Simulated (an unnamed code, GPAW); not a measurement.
# Geometry or basis: what sets the conductance of an In chain with a Cu atom bridging one bond, part 4 of 4

Aim: the conductance of an In chain with a Cu atom bridging one bond after relaxation, and whether geometry, basis or functional moves it most.

GPAW 26.7.0 and the unnamed code; unnamed-code plane waves; relaxation of the junction with the lead ends held (the session's first sound run).

So far, transmission at the Fermi level (one spin): step 3 (plane-wave reference (PBE)) 1.29; step 5 (GPAW, szp: basis = "szp(dzp)", PBE, GPAW) 1.29; step 6 (GPAW, sz: basis = "sz(dzp)", PBE, GPAW) 1.29; step 7 (RPBE in the dzp basis: xc = "RPBE") 1.26; step 8 (the structure as built: geometry = "as built", PBE, GPAW) 2.24.

**10. Comparison (continued)**

Transmission, zone mean, sum over the listed spins against energy, zero at the Fermi level:

```tsv
energy (eV)	pw-pbe	dzp	szp	sz	dzp-RPBE	asbuilt
-2.000	0.144	0.0482	5.5e-9	0.164	0.133	0.0161
-1.900	0	1.9e-7	1.3e-8	0.527	6.0e-7	2.0e-7
-1.875	0	3.3e-8	5.8e-9	0.638	3.1e-7	9.0e-7
-1.800	0	2.3e-9	2.4e-10	4.4e-7	4.2e-9	7.9e-8
-1.700	0	9.1e-10	3.4e-10	5.5e-9	1.3e-9	1.5e-8
-1.600	0	8.6e-10	4.1e-10	3.1e-9	1.2e-9	1.5e-8
-1.500	0	1.8e-9	9.5e-10	6.7e-9	2.3e-9	5.2e-8
-1.400	0	1.8e-8	9.4e-9	3.0e-8	2.4e-8	6.6e-6
-1.300	0	1.0e-7	1.4e-8	1.1e-11	2.7e-7	9.3e-7
-1.200	7.1e-6	0.00172	7.4e-4	0.0205	0.00123	0.105
-1.100	0.0361	0.0480	0.0396	0.0901	0.0500	0.0452
-1.000	0.0896	0.102	0.0984	0.148	0.106	0.00385
-0.900	0.133	0.145	0.150	0.190	0.150	0.171
-0.800	0.171	0.183	0.194	0.225	0.188	0.469
-0.700	0.208	0.222	0.238	0.259	0.227	0.692
-0.600	0.254	0.272	0.290	0.303	0.278	0.817
-0.500	0.326	0.349	0.366	0.371	0.357	0.885
-0.400	0.461	0.493	0.499	0.502	0.506	0.923
-0.300	0.754	0.791	0.767	0.792	0.808	0.947
-0.200	0.942	0.920	0.964	0.815	0.905	0.965
-0.100	1.08	1.03	1.04	1.07	1.02	2.10
0.000	1.29	1.27	1.29	1.29	1.26	2.24
0.100	1.46	1.44	1.46	1.46	1.42	2.28
0.200	1.62	1.61	1.64	1.62	1.59	2.34
0.300	1.80	1.78	1.83	1.78	1.77	2.39
0.400	2.00	1.97	2.02	1.94	1.96	2.45
0.500	2.21	2.16	2.20	2.09	2.15	2.50
0.600	2.41	2.34	2.37	2.23	2.34	2.55
0.700	2.56	2.49	2.51	2.36	2.49	2.60
0.800	2.64	2.59	2.60	2.46	2.60	2.65
0.900	2.66	2.63	2.63	2.52	2.64	2.69
1.000	2.65	2.64	2.63	2.55	2.65	2.73
1.100	2.61	2.62	2.61	2.54	2.62	2.75
1.200	2.57	2.58	2.58	2.52	2.59	2.77
1.300	2.52	2.55	2.55	2.49	2.56	2.77
1.400	2.48	2.53	2.53	2.47	2.53	2.78
1.500	2.42	2.53	2.53	2.45	2.53	2.77
1.600	1.96	2.55	2.56	2.45	2.56	2.76
1.700	2.45	2.61	2.62	2.47	2.61	2.74
1.800	2.58	2.69	2.71	2.52	2.68	2.70
1.850	2.61	2.85	2.71	2.56	2.65	2.66
1.900	2.64	2.74	2.82	2.60	2.59	2.62
1.950	2.66	2.63	2.88	2.66	2.21	2.56
2.000	2.61	2.22	2.93	2.72	2.00	2.48
```

**11. Density threshold 0.01**

The Hamiltonian is taken from the last density. The density threshold is one of the tests that end the cycle; the energy must settle too, so a loose value may not be the test that decides.

This step: GPAW LCAO, PAW setups; Landauer transmission from Green's functions with principal layers (ASE), zero bias (GPAW 26.7.0).

Contents of run.py:

```python
import json
import numpy as np
from ase import Atoms
from ase.transport.calculators import TransportCalculator
from gpaw import GPAW, FermiDirac
from gpaw.lcao.tools import get_lcao_hamiltonian
from scipy.linalg import eigh

# The junction with lead layers at both ends, along the third cell vector
device = Atoms(
    ['In', 'In', 'In', 'In', 'In', 'In', 'Cu', 'In', 'In', 'In', 'In', 'In', 'In'],
    positions=[
        [4.50000, 4.50000, 1.47500],
        [4.50000, 4.50000, 4.42500],
        [4.50000, 4.50000, 7.37500],
        [4.50000, 4.50000, 10.32500],
        [4.95525, 3.82083, 13.33131],
        [4.40047, 4.81086, 16.28252],
        [6.50125, 4.44537, 17.79320],
        [4.38573, 4.16522, 19.29950],
        [4.98219, 5.14093, 22.25732],
        [4.50000, 4.50000, 25.27500],
        [4.50000, 4.50000, 28.22500],
        [4.50000, 4.50000, 31.17500],
        [4.50000, 4.50000, 34.12500]],
    cell=[[9.0, 0.0, 0.0], [0.0, 9.0, 0.0], [0.0, 0.0, 35.6]],
    pbc=True)

# One principal layer of the lead: the first 3 atoms of the device
lead = Atoms(
    ['In', 'In', 'In'],
    positions=[
        [4.50000, 4.50000, 1.47500],
        [4.50000, 4.50000, 4.42500],
        [4.50000, 4.50000, 7.37500]],
    cell=[[9.0, 0.0, 0.0], [0.0, 9.0, 0.0], [0.0, 0.0, 8.85]],
    pbc=True)

settings = dict(mode='lcao', basis='dzp', xc='PBE', h=0.2,
                occupations=FermiDirac(0.1), maxiter=250,
                mixer=dict(beta=0.1, nmaxold=8, weight=100.0),
                convergence=dict(density=0.01))
energies = np.arange(-2, 2 + 1e-9, 0.025)
eta = 0.0001
n1, n2 = 1, 1
# k and -k transmit alike, so half of the mesh across the current serves
mesh = [(i, j) for i in range(n1) for j in range(n2) if (i, j) <= (-i % n1, -j % n2)]
weights = np.array([1 if (i, j) == (-i % n1, -j % n2) else 2 for i, j in mesh]) / (n1 * n2)

# [... helper functions left out ...]
fermi_lead = ground_state(lead, (1, 1, 13), 'lead.txt')
fermi_device = ground_state(device, (1, 1, 2), 'device.txt')
# [... loop over the mesh left out, but for ...]
        # Shift the lead onto the potential of the device's first layer
        shift = ((H[:, 0, 0] - H0[:, 0, 0]) / S0[0, 0]).real.mean()
# [...]
kT = 8.617333e-5 * 300
bias = [0.1, 0.2, 0.5, 1.0, 1.5, 2.0]
# [... integrals and printing left out ...]
```

On the command line:

```bash
> OMP_NUM_THREADS=1 OPENBLAS_NUM_THREADS=1 python run.py
```

The program printed:

```text
basis functions: device 291, principal layer 69
Fermi level: lead -2.1996 eV, device -2.1012 eV; lead shifted by 0.0057 eV
largest coupling past the next layer 1.88e-06 eV, largest misfit of the first layer 0.034 eV
  E-E_F (eV)   T (one spin)  channels
    -2.000    6.4505e-02    1.0000
    -1.975    3.9233e-02    1.0000
    -1.950    1.1825e-06    0.0000
    -1.925    2.2957e-05    0.0000
    -1.900    3.0186e-07    0.0000
    -1.875    3.9249e-08    0.0000
    -1.850    2.1075e-07    0.0000
    -1.825    3.5365e-09    0.0000
    -1.800    2.4896e-09    0.0000
    -1.775    1.7587e-09    0.0000
    -1.750    1.3303e-09    0.0000
    -1.725    1.0753e-09    0.0000
    -1.700    9.2236e-10    0.0000
    -1.675    8.3445e-10    0.0000
    -1.650    7.9290e-10    0.0000
    -1.625    7.8935e-10    0.0000
[...]
1.825    2.7024e+00    3.0000
     1.850    2.7229e+00    3.0000
     1.875    2.7329e+00    3.0000
     1.900    2.7368e+00    3.0000
     1.925    2.7159e+00    3.0000
     1.950    2.6475e+00    3.0000
     1.975    2.4981e+00    3.0000
     2.000    2.2620e+00    3.0000
conductance at 300 K: 1.2384 G0 a cell; thermopower -10.88 uV/K
current from the zero-bias T(E) at 0.1 V: 9.591 uA
current from the zero-bias T(E) at 0.2 V: 19.144 uA
current from the zero-bias T(E) at 0.5 V: 47.901 uA
current from the zero-bias T(E) at 1.0 V: 96.308 uA
current from the zero-bias T(E) at 1.5 V: 147.08 uA
current from the zero-bias T(E) at 2.0 V: 200.58 uA
```

The run finished with changed settings (conv = 0.01); it serves as a test.

Side by side:

```tsv
quantity	this run	sound run	difference
conductance (G₀)	1.2384	1.2655	-0.0271
largest coupling past the next principal layer (eV)	1.883e-6	1.883e-6	-8.4e-11
largest misfit of the first principal layer (eV)	0.033804	0.038978	-0.00517
shift that aligns the lead (eV)	0.0057163	-0.0065295	0.0122
transmission at the Fermi level (one spin)	1.2391	1.2742	-0.0351
```

**12. Outcome**

```json
{"conductance": "1.27 G₀", "transmission at the Fermi level, mean of the spins": "1.27", "open channels of the lead there": "3"}
```

In the dzp basis the junction conducts 1.27 G₀ at 300 K, with T = 1.27 a spin at the Fermi level; the sz basis reaches that conductance within 10 %. Relaxation moved atoms by up to 0.82 Å and took the conductance from 2.23 to 1.27 G₀, as a ratio a larger change than the step from dzp to the minimal basis. Plane waves (PBE) give T = 1.29 there. The scatterer reflects about 58 % of the incoming channels at the Fermi level. At the Fermi level the three most open eigenchannels pass 0.98, 0.26 and 0.041. Measured against the first run (pw-pbe), the nearest curve is that of dzp (r.m.s. 0.098) and the farthest that of asbuilt (0.39). The leads kept an estimated spacing and the cell its length, so the junction may be under some tension or compression. The run had no spin polarisation, so a magnetic state, which chains and small molecules with open shells often have, wasn't tested. Spin-orbit coupling is left out, which matters for the heavy atoms here. An evenly spaced straight chain is an idealisation: free chains tend to dimerise, zigzag or, where a band edge lies near the Fermi level, turn magnetic. The currents use the zero-bias T(E) throughout, which holds only while the bias is small against the distance to the nearest feature. The thermopower isn't quoted: it samples T(E) farther from the Fermi level than the conductance does, and the energy grid wasn't tested for it.

[Logs are printed without paths, hosts, clocks, repeated set-up lines and the standing remarks that a program may print on its own settings, such as how far it seeks lower states.]

[Hosts, paths, dates, database ids (printed as entryN), source tags and the programs' standing remarks are cut or masked in the printed files.]
